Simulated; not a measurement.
# Simulated STM of Cu(110)-(2x1)-N added row

What would an STM show on Cu(110)-(2x1)-N added row at several biases?

Method: plane-wave DFT, PBE-D3(BJ), built-in PAW, in the first sound run; inputs show where later runs differ.

**1. Starting point**

The cell holds 10 atoms: 9 Cu and 1 N. Its edges and angles: a = 3.610 Å, b = 5.105 Å, c = 22.205 Å, α = 90.0°, β = 90.0°, γ = 90.0°. Vacuum lies along c.

**2. Relaxing the slab**

The structure is relaxed first, because levels and dipoles at a surface follow the positions of the outer atoms.

File input.yaml:

```yaml
crystal:
  lattice:
    - [3.61, 0.0, 0.0]
    - [0.0, 5.1053109602, 0.0]
    - [0.0, 0.0, 22.2053109602]
  atoms:
    - { symbol: Cu, position: [0.0, 0.0, 0.3827913068] }
    - { symbol: Cu, position: [0.0, 0.5, 0.3827913068] }
    - { symbol: Cu, position: [0.5, 0.25, 0.4402697966] }
    - { symbol: Cu, position: [0.5, 0.75, 0.4402697966] }
    - { symbol: Cu, position: [0.0, 0.0, 0.4977482864] }
    - { symbol: Cu, position: [0.0, 0.5, 0.4977482864] }
    - { symbol: Cu, position: [0.5, 0.25, 0.5552267763] }
    - { symbol: Cu, position: [0.5, 0.75, 0.5552267763] }
    - { symbol: Cu, position: [0.0, 0.0, 0.6127052661] }
    - { symbol: "N", position: [0.5, 0.0, 0.6172086932] }
kpoints:
  mp_grid: { grid: [8, 6, 1] }
hamiltonian:
  xc: pbe
  dispersion: d3bj
scf:
  occupations: { method: fermi_dirac, width: 0.1 }
  convergence: { dr2_threshold: 1.0e-08 }
efield:
  axis: 3
  dipole_correction: true
  ramp_position: 0.97
  ramp_width: 0.06
relax:
  f_tol: 0.015
  max_steps: 90
  constraints: [{ sites: [0, 1, 2, 3] }]
output:
  write_potential: true
  write_density: true
  volumetric_format: npy
```

Started as:

```
$ dft run input.yaml --threads 4 --pin off --max-ram 6144MiB --backend cpu --events-out ev --progress --plain --runs-dir out
```

Numbers of over 12 decimals in the logs are rounded to 6 here.

Log:

```text
Engine: dft, x86_64-unknown-linux-gnu
Pseudopotentials: kind: paw
Pseudopotential: Cu, paw, valence charge 19, recommended cutoff 420 eV (normal), Cu.paw
Pseudopotential: N, paw, valence charge 5, recommended cutoff 420 eV (normal), N.paw
Functional definition: PBE
  parameter kappa = 0.804
  parameter beta = 0.066725
  exchange = pbe_x(kappa = kappa, mu = beta*pi^2/3)
  correlation = pbe_c(beta = beta)
Crystal: 10 atoms, lattice volume = 409.248 Å³
Basis set: ecut = 420 eV, 7979 PW (Γ), exchange–correlation on 50×72×300 points (8 copies of the dense FFT grid, shifted against one another)
Bands: 106, of which v1, the nominal top of the filled ones, is band 88 counted from 1 (87 counted from 0)
Symmetry: 4 space group operations
Space group: Pmm2 (ITA 25), of the structure as read, at distance tolerance 7.4e-5 Å
k-points: 20 of 48
Non-local potential: Cu, projectors of the file, l = 0: 3, l = 1: 2, l = 2: 3, l = 3: 1
Non-local potential: N, projectors of the file, l = 0: 2, l = 1: 2, l = 2: 1
PAW form: soft (Blöchl's): semilocal exchange-correlation on the pseudo side does not see the compensation charge
PAW one-centre angular grid: Cu, 590 points (default); XC on 64 Gauss nodes
PAW one-centre angular grid: N, 110 points (default); XC on 64 Gauss nodes
Initial density: superposition of atomic densities (neutral atoms: chi_scale 0, normalization atom), corrected by the library's trained network
Initial wavefunctions: pseudopotential atomic-orbital guess
Functional: x = pbe(κ = 0.804, μ = 0.219515), c = pbe(β = 0.066725)
SCF iter   1: F=—  HF=-60009.754498 eV  |F-HF|=—  |Δ(HF+E_count)|=         —  Δρ=4.44e-3  dr2=1.66e-1  ethr=1.77e-3  p=-0.070 e·Å  D=-3.11e-2 V/Å  ΔV_dip=0.69 eV  dr2_dipole=1.55e-2  V_vac-E_F(+/−)=4.97/4.28 eV  ⟨swp⟩=7.8  Hψ=9310  notcnv=0  defer=81
efield: sawtooth ramp at fractional position 0.9700 (set: `efield.ramp_position`, or a place that a band, a saddle search or an elastic batch's reference lends), width 0.0600; the density the first Hamiltonian is built on has a dipole p = -0.070 e·Å; the dipole correction subtracts the counter field D = -3.11e-2 V/Å, which shifts the + side's vacuum level by +0.69 eV against the − side's; the planar-averaged density in the ramp window peaks in size at 6.9e-6 e/Å³
preconditioner: auto → LDOS  [metal: Δε(μ)=0.075 eV  Ē_g=8.056 eV  σ=0.100 eV  W_gap=0.18  n_scr=96 (ndim 8)  ℏωp=18.7 eV  f_vac=0.665  D(μ)=3.67/eV (n_scr^D=14)  β→1.0]
SCF iter   2: F=—  HF=-60009.791416 eV  |F-HF|=—  |Δ(HF+E_count)|=   3.69e-2  Δρ=8.83e-3  dr2=1.96e-1  ethr=9.46e-5  p=-0.088 e·Å  D=-3.88e-2 V/Å  ΔV_dip=0.86 eV  dr2_dipole=1.20e-4  V_vac-E_F(+/−)=5.19/4.33 eV  ⟨swp⟩=2.5  Hψ=4313  notcnv=0  defer=146
SCF iter   3: F=—  HF=-60009.780002 eV  |F-HF|=—  |Δ(HF+E_count)|=   1.14e-2  Δρ=6.83e-3  dr2=1.08e-1  ethr=9.46e-5  p=-0.087 e·Å  D=-3.85e-2 V/Å  ΔV_dip=0.86 eV  dr2_dipole=1.75e-4  V_vac-E_F(+/−)=5.21/4.36 eV  ⟨swp⟩=2.0  Hψ=3888  notcnv=0  defer=146
SCF iter   4: F=—  HF=-60009.757596 eV  |F-HF|=—  |Δ(HF+E_count)|=   2.24e-2  Δρ=1.93e-3  dr2=9.73e-3  ethr=6.11e-5  p=-0.087 e·Å  D=-3.84e-2 V/Å  ΔV_dip=0.85 eV  dr2_dipole=7.62e-5  V_vac-E_F(+/−)=5.19/4.34 eV  ⟨swp⟩=2.0  Hψ=3542  notcnv=0  defer=147
SCF iter   5: F=—  HF=-60009.755936 eV  |F-HF|=—  |Δ(HF+E_count)|=   1.66e-3  Δρ=7.26e-4  dr2=1.29e-3  ethr=5.53e-6  p=-0.087 e·Å  D=-3.84e-2 V/Å  ΔV_dip=0.85 eV  dr2_dipole=6.61e-8  V_vac-E_F(+/−)=5.19/4.34 eV  ⟨swp⟩=2.0  Hψ=3571  notcnv=0  defer=147
SCF iter   6: F=—  HF=-60009.755679 eV  |F-HF|=—  |Δ(HF+E_count)|=   2.57e-4  Δρ=1.69e-4  dr2=8.38e-5  ethr=7.32e-7  p=-0.087 e·Å  D=-3.86e-2 V/Å  ΔV_dip=0.86 eV  dr2_dipole=3.43e-7  V_vac-E_F(+/−)=5.19/4.34 eV  ⟨swp⟩=2.0  Hψ=2902  notcnv=0  defer=147
SCF iter   7: F=—  HF=-60009.755710 eV  |F-HF|=—  |Δ(HF+E_count)|=   3.13e-5  Δρ=1.29e-4  dr2=4.69e-5  ethr=4.76e-8  p=-0.087 e·Å  D=-3.85e-2 V/Å  ΔV_dip=0.85 eV  dr2_dipole=1.17e-6  V_vac-E_F(+/−)=5.19/4.34 eV  ⟨swp⟩=2.9  Hψ=3993  notcnv=0  defer=147
SCF iter   8: F=—  HF=-60009.755729 eV  |F-HF|=—  |Δ(HF+E_count)|=   1.90e-5  Δρ=6.50e-5  dr2=1.27e-5  ethr=2.67e-8  p=-0.087 e·Å  D=-3.84e-2 V/Å  ΔV_dip=0.85 eV  dr2_dipole=1.62e-7  V_vac-E_F(+/−)=5.19/4.34 eV  ⟨swp⟩=2.0  Hψ=2703  notcnv=0  defer=147
SCF iter   9: F=—  HF=-60009.755546 eV  |F-HF|=—  |Δ(HF+E_count)|=   1.83e-4  Δρ=1.90e-5  dr2=1.14e-6  ethr=7.23e-9  p=-0.087 e·Å  D=-3.84e-2 V/Å  ΔV_dip=0.85 eV  dr2_dipole=2.27e-8  V_vac-E_F(+/−)=5.19/4.34 eV  ⟨swp⟩=2.0  Hψ=2969  notcnv=0  defer=147
SCF iter  10: F=—  HF=-60009.755551 eV  |F-HF|=—  |Δ(HF+E_count)|=   4.90e-6  Δρ=1.24e-5  dr2=5.04e-7  ethr=6.45e-10  p=-0.087 e·Å  D=-3.84e-2 V/Å  ΔV_dip=0.85 eV  dr2_dipole=1.07e-8  V_vac-E_F(+/−)=5.19/4.34 eV  ⟨swp⟩=2.0  Hψ=3021  notcnv=0  defer=147
SCF iter  11: F=—  HF=-60009.755554 eV  |F-HF|=—  |Δ(HF+E_count)|=   2.52e-6  Δρ=3.69e-6  dr2=4.66e-8  ethr=2.86e-10  p=-0.087 e·Å  D=-3.84e-2 V/Å  ΔV_dip=0.85 eV  dr2_dipole=4.72e-10  V_vac-E_F(+/−)=5.19/4.34 eV  ⟨swp⟩=2.0  Hψ=2784  notcnv=0  defer=147
SCF iter  12: F=—  HF=-60009.755555 eV  |F-HF|=—  |Δ(HF+E_count)|=   1.13e-6  Δρ=2.03e-6  dr2=1.16e-8  ethr=2.65e-11  p=-0.087 e·Å  D=-3.84e-2 V/Å  ΔV_dip=0.85 eV  dr2_dipole=2.86e-12  V_vac-E_F(+/−)=5.19/4.34 eV  ⟨swp⟩=2.5  Hψ=3050  notcnv=0  defer=147
SCF iter  13: F=-60009.755555 eV  HF=-60009.755555 eV  |F-HF|=7.30e-8  |Δ(HF+E_count)|=   7.45e-8  Δρ=8.94e-7  dr2=2.72e-9  ethr=5.68e-12  p=-0.087 e·Å  D=-3.84e-2 V/Å  ΔV_dip=0.85 eV  dr2_dipole=3.68e-11  V_vac-E_F(+/−)=5.19/4.34 eV  ⟨swp⟩=8.6  Hψ=12799  notcnv=0
SCF 1 converged in 13 iterations: F = -60009.755555 eV  dr2 = 2.72e-9
  greatest PAW one-centre occupation: 1.000 electrons in one spin orbital (limit 2), on the Cu atom at site 0 (counted from 0), in its partial waves of l = 0
relax step   1: F+E_penalty+E_count = -60009.75555513 eV  Δ(F+E_penalty+E_count) = +0.000e0 eV  max|allowed force component| = 8.796e-1 eV/Å  Δτ_max = 0.0000 Å  (13 SCF iters, accepted)
Initial density: handed on by an earlier stage of this run
Initial wavefunctions: those handed on with the density
iter 1 solved again at ethr=2.41e-6 eV; its pass at ethr=3.10e-3 eV (dr2=4.24e-3 eV) is discarded
SCF iter   1: F=—  HF=-60009.794296 eV  |F-HF|=—  |Δ(HF+E_count)|=         —  Δρ=1.33e-3  dr2=4.35e-3  ethr=2.41e-6  p=-0.087 e·Å  D=-3.84e-2 V/Å  ΔV_dip=0.85 eV  dr2_dipole=4.90e-5  V_vac-E_F(+/−)=5.20/4.34 eV  ⟨swp⟩=3.0  Hψ=6891  notcnv=0  defer=139
[...]
SCF iter  11: F=—  HF=-60009.821569 eV  |F-HF|=—  |Δ(HF+E_count)|=   2.56e-7  Δρ=2.79e-6  dr2=2.55e-8  ethr=2.58e-11  p=-0.087 e·Å  D=-3.82e-2 V/Å  ΔV_dip=0.85 eV  dr2_dipole=8.45e-10  V_vac-E_F(+/−)=5.17/4.32 eV  ⟨swp⟩=2.0  Hψ=2933  notcnv=0  defer=144
SCF iter  12: F=-60009.821570 eV  HF=-60009.821569 eV  |F-HF|=9.60e-8  |Δ(HF+E_count)|=   1.17e-7  Δρ=1.08e-6  dr2=5.31e-9  ethr=5.68e-12  p=-0.087 e·Å  D=-3.82e-2 V/Å  ΔV_dip=0.85 eV  dr2_dipole=6.31e-10  V_vac-E_F(+/−)=5.17/4.32 eV  ⟨swp⟩=7.3  Hψ=14060  notcnv=0
SCF 3 converged in 12 iterations: F = -60009.821570 eV  dr2 = 5.31e-9
relax step   3: F+E_penalty+E_count = -60009.82156951 eV  Δ(F+E_penalty+E_count) = -2.902e-2 eV  max|allowed force component| = 4.125e-2 eV/Å  Δτ_max = 0.0439 Å  (12 SCF iters, accepted)
[...]
relax step   4: F+E_penalty+E_count = -60009.82178707 eV  Δ(F+E_penalty+E_count) = -2.176e-4 eV  max|allowed force component| = 3.324e-2 eV/Å  Δτ_max = 0.0116 Å  (9 SCF iters, accepted)
SCF iter   1: F=—  HF=-60009.822076 eV  |F-HF|=—  |Δ(HF+E_count)|=         —  Δρ=1.97e-4  dr2=1.18e-4  ethr=9.00e-7  p=-0.085 e·Å  D=-3.75e-2 V/Å  ΔV_dip=0.83 eV  dr2_dipole=5.79e-9  V_vac-E_F(+/−)=5.16/4.33 eV  ⟨swp⟩=2.5  Hψ=3726  notcnv=0  defer=144
efield: sawtooth ramp at fractional position 0.9700 (set: `efield.ramp_position`, or a place that a band, a saddle search or an elastic batch's reference lends), width 0.0600; the density the first Hamiltonian is built on has a dipole p = -0.085 e·Å; the dipole correction subtracts the counter field D = -3.75e-2 V/Å, which shifts the + side's vacuum level by +0.83 eV against the − side's; the planar-averaged density in the ramp window peaks in size at 2.7e-6 e/Å³
preconditioner: auto → LDOS  [metal: Δε(μ)=0.011 eV  Ē_g=8.106 eV  σ=0.100 eV  W_gap=0.03  n_scr=96 (ndim 8)  ℏωp=18.7 eV  f_vac=0.664  D(μ)=3.80/eV (n_scr^D=14)  β→1.0]
SCF iter   2: F=—  HF=-60009.822047 eV  |F-HF|=—  |Δ(HF+E_count)|=   2.90e-5  Δρ=1.35e-4  dr2=6.27e-5  ethr=6.69e-8  p=-0.086 e·Å  D=-3.81e-2 V/Å  ΔV_dip=0.85 eV  dr2_dipole=1.20e-6  V_vac-E_F(+/−)=5.17/4.33 eV  ⟨swp⟩=3.0  Hψ=4643  notcnv=0  defer=144
SCF iter   3: F=—  HF=-60009.822062 eV  |F-HF|=—  |Δ(HF+E_count)|=   1.55e-5  Δρ=9.19e-5  dr2=2.30e-5  ethr=3.56e-8  p=-0.085 e·Å  D=-3.78e-2 V/Å  ΔV_dip=0.84 eV  dr2_dipole=2.69e-8  V_vac-E_F(+/−)=5.16/4.33 eV  ⟨swp⟩=2.0  Hψ=3551  notcnv=0  defer=144
SCF iter   4: F=—  HF=-60009.822046 eV  |F-HF|=—  |Δ(HF+E_count)|=   1.60e-5  Δρ=3.16e-5  dr2=3.35e-6  ethr=1.31e-8  p=-0.085 e·Å  D=-3.78e-2 V/Å  ΔV_dip=0.84 eV  dr2_dipole=1.02e-8  V_vac-E_F(+/−)=5.16/4.33 eV  ⟨swp⟩=2.0  Hψ=2880  notcnv=0  defer=144
SCF iter   5: F=—  HF=-60009.821862 eV  |F-HF|=—  |Δ(HF+E_count)|=   1.84e-4  Δρ=1.61e-5  dr2=7.22e-7  ethr=1.91e-9  p=-0.086 e·Å  D=-3.78e-2 V/Å  ΔV_dip=0.84 eV  dr2_dipole=1.58e-10  V_vac-E_F(+/−)=5.17/4.33 eV  ⟨swp⟩=2.0  Hψ=3033  notcnv=0  defer=144
SCF iter   6: F=—  HF=-60009.821863 eV  |F-HF|=—  |Δ(HF+E_count)|=   7.89e-7  Δρ=7.29e-6  dr2=1.70e-7  ethr=4.10e-10  p=-0.086 e·Å  D=-3.78e-2 V/Å  ΔV_dip=0.84 eV  dr2_dipole=5.41e-11  V_vac-E_F(+/−)=5.17/4.33 eV  ⟨swp⟩=2.0  Hψ=2936  notcnv=0  defer=144
SCF iter   7: F=—  HF=-60009.821863 eV  |F-HF|=—  |Δ(HF+E_count)|=   4.85e-7  Δρ=2.28e-6  dr2=1.67e-8  ethr=9.67e-11  p=-0.086 e·Å  D=-3.78e-2 V/Å  ΔV_dip=0.84 eV  dr2_dipole=3.13e-11  V_vac-E_F(+/−)=5.17/4.33 eV  ⟨swp⟩=2.0  Hψ=2970  notcnv=0  defer=144
SCF iter   8: F=-60009.821864 eV  HF=-60009.821864 eV  |F-HF|=1.26e-7  |Δ(HF+E_count)|=   4.68e-7  Δρ=1.15e-6  dr2=3.77e-9  ethr=5.68e-12  p=-0.086 e·Å  D=-3.78e-2 V/Å  ΔV_dip=0.84 eV  dr2_dipole=2.68e-11  V_vac-E_F(+/−)=5.17/4.33 eV  ⟨swp⟩=9.1  Hψ=14096  notcnv=0
SCF 5 converged in 8 iterations: F = -60009.821864 eV  dr2 = 3.77e-9
relax step   5: F+E_penalty+E_count = -60009.82186384 eV  Δ(F+E_penalty+E_count) = -7.677e-5 eV  max|allowed force component| = 2.958e-3 eV/Å  Δτ_max = 0.0035 Å  (8 SCF iters, accepted)
NSCF: frozen V_eff on 20 k-points
the band table was solved once a step of the walk had ended and its energy, with any forces and stress, was formed, with the checks that follow a solve (11865 applications of the Hamiltonian). They found nothing against the state; the energy, forces and stress were not computed again (output.eigenvalues in the input reference)
WARN: The output density's exchange-correlation potential varies sharply where the density is thin. Do not read a vacuum level from v_tot or v_xc, or from such a field of the output density. On a cell that repeats whose density bears no net charge and no dipole along the vacuum's axis use v_es (v_loc + v_h of the components); under efield.dipole_correction with no amplitude use v_es + v_field, which holds any externa [...]
SCF converged after 8 iterations
Free energy (F): -60009.821864 eV
Harris-Foulkes:  -60009.821864 eV  (|F-HF|=1.26e-7)
Internal energy: -60009.696582 eV  (E = F + TS)
E sigma→0 (E₀):  -60009.759223 eV
Entropy (-TS):   -0.125282 eV (-12.528 meV/atom)
Fermi energy:    1.106950 eV
Dipole field:    D = -0.037808 V/Å  (p = -0.085509 e·Å, saw-weighted, corrected)
Work function:   Φ+ = 5.1651 eV   Φ− = 4.3256 eV
Levels:          The Fermi level and band energies are counted from a zero that moves with the ramp; work functions are not
--- Per-component energies (eV) ---
  E_band       = -5930.218188
  E_kinetic    = 2822.273045
  E_local      = -338459.013358  (includes V_loc(G=0)·N_el)
  E_nonlocal   = 3563.584368
  E_hartree    = 165674.218345
  E_xc         = -858.795758
  E_vxc        = -1106.383395  (∫ρ·V_xc dr)
  E_paw        = -15099.506428  (= ΣΔE_a)
  E_vpaw       = -4097.373466  (= ΣTr[D̂ρ^β])
  E_aug_tail   = 0.002543  (compensation charges beyond the density's cutoff)
  E_efield     = 0.001616  (sawtooth field / dipole correction)
  E_vefield    = -1.742989  (∫n·V_field dr)
  E_ewald      = 122350.945381
  E_disp       = -3.406338  (pairwise vdW)
  E_smearing   = -0.125282  (= −TS)
  E_closure    = 0.000000  (closes the sum)
  Σ components = -60009.821864   (vs F -60009.821864, Δ=0.00e0)
--- Forces (eV/Å), atoms counted from 1 ---
  atom   1  Cu     0.00000000     0.00000000     0.45213005
  atom   2  Cu     0.00000000     0.00000000     0.35587519
  atom   3  Cu     0.00000000     0.12130711    -0.40297139
  atom   4  Cu     0.00000000    -0.12130711    -0.40297139
  atom   5  Cu     0.00000000     0.00000000     0.00117781
  atom   6  Cu     0.00000000     0.00000000     0.00088295
  atom   7  Cu     0.00000000    -0.00067671    -0.00295843
  atom   8  Cu     0.00000000     0.00067671    -0.00295843
  atom   9  Cu     0.00000000     0.00000000     0.00004149
  atom  10  N      0.00000000     0.00000000     0.00173302
  max |Σ_I F_I| component: 1.91e-5 eV/Å
--- Band table (eV; the first three rows and the last of 20) ---
  k-point 0: bands = [... 84 lower, -0.2450, 0.0021, 0.0345, 1.0078, 1.1166, 1.5716, 2.4700, 3.2106, ... 14 higher]
  k-point 1: bands = [... 84 lower, -0.3022, -0.1724, 0.0031, 0.2219, 1.2122, 2.0060, 3.0134, 3.6421, ... 14 higher]
  k-point 2: bands = [... 84 lower, -0.4045, -0.3865, -0.1402, 0.0845, 1.0170, 2.3433, 3.7468, 4.4360, ... 14 higher]
  k-point 19: bands = [... 84 lower, 0.0546, 0.2603, 0.4755, 0.8219, 1.4394, 1.5984, 2.3414, 2.4060, ... 14 higher]
--- Relaxed structure (5 steps of the walk, 5 accepted, 0 SCFs on fresh bases) ---
  F+E_penalty+E_count = -60009.82186384 eV   max|allowed force component| = 2.958e-3 eV/Å
  atoms:
    - { symbol: Cu, position: [0.0, 0.0, 0.382791] }
    - { symbol: Cu, position: [0.0, 0.5, 0.382791] }
    - { symbol: Cu, position: [0.5, 0.25, 0.4402697966] }
    - { symbol: Cu, position: [0.5, 0.75, 0.4402697966] }
    - { symbol: Cu, position: [0.0, 0.0, 0.496102] }
    - { symbol: Cu, position: [0.0, 0.5, 0.496910] }
    - { symbol: Cu, position: [0.5, 0.260789, 0.553669] }
    - { symbol: Cu, position: [0.5, 0.739211, 0.553669] }
    - { symbol: Cu, position: [0.0, 0.0, 0.613664] }
    - { symbol: N, position: [0.5, 0.0, 0.615491] }
```

Elapsed: 55 s, on 4 threads of Intel Xeon 6975P-C (Granite Rapids), shared host; peak memory 1.5 GiB; 3.5 min of CPU time.

Relaxation path:

```csv
step,energy less that of the first step (eV),largest force component (eV/Å)
1,0.0000,0.8796
2,-0.0370,0.5795
3,-0.0660,0.0412
4,-0.0662,0.0332
5,-0.0663,0.0030
```

The run keeps the 4 symmetry operations that it works with, so distortions that break them were not tested.

The atoms that moved most (Å):

```
atom     dx      dy      dz  length
 Cu8  0.000  -0.055  -0.035   0.065
 Cu7  0.000   0.055  -0.035   0.065
 N10  0.000   0.000  -0.038   0.038
 Cu5  0.000   0.000  -0.037   0.037
 Cu9  0.000   0.000   0.021   0.021
 Cu6  0.000   0.000  -0.019   0.019
```

The relaxed structure:

```
Cu N
1.0
     3.61000    0.00000    0.00000
     0.00000    5.10531    0.00000
     0.00000    0.00000   22.20531
Cu N
9 1
Direct
  0.00000 0.00000 0.38279
  0.00000 0.50000 0.38279
  0.50000 0.25000 0.44027
  0.50000 0.75000 0.44027
  0.00000 0.00000 0.49610
  0.00000 0.50000 0.49691
  0.50000 0.26079 0.55367
  0.50000 0.73921 0.55367
  0.00000 0.00000 0.61366
  0.50000 0.00000 0.61549
```

Numbers from this step:

```yaml
energy_at_zero_smearing: -60009.7592 eV
work_function_upper_face: 5.165 eV
work_function_lower_face: 4.326 eV
dipole_along_the_normal: -0.08551 e·Å
step_between_the_vacuum_levels: 0.8395 eV
```

The relaxation took 5 steps and lowered the energy by 0.066 eV; the largest force on the free atoms ends at 0.0030 eV/Å.

The work function of the upper face is 5.17 eV.

[end of part 1 of 3]

[Logs are printed without paths, hosts, clocks, repeated set-up lines and the standing remarks that a program may print on its own settings, such as how far it seeks lower states.]

[Hosts, paths, dates, database ids (printed as entryN), source tags and the programs' standing remarks are cut or masked in the printed files.]
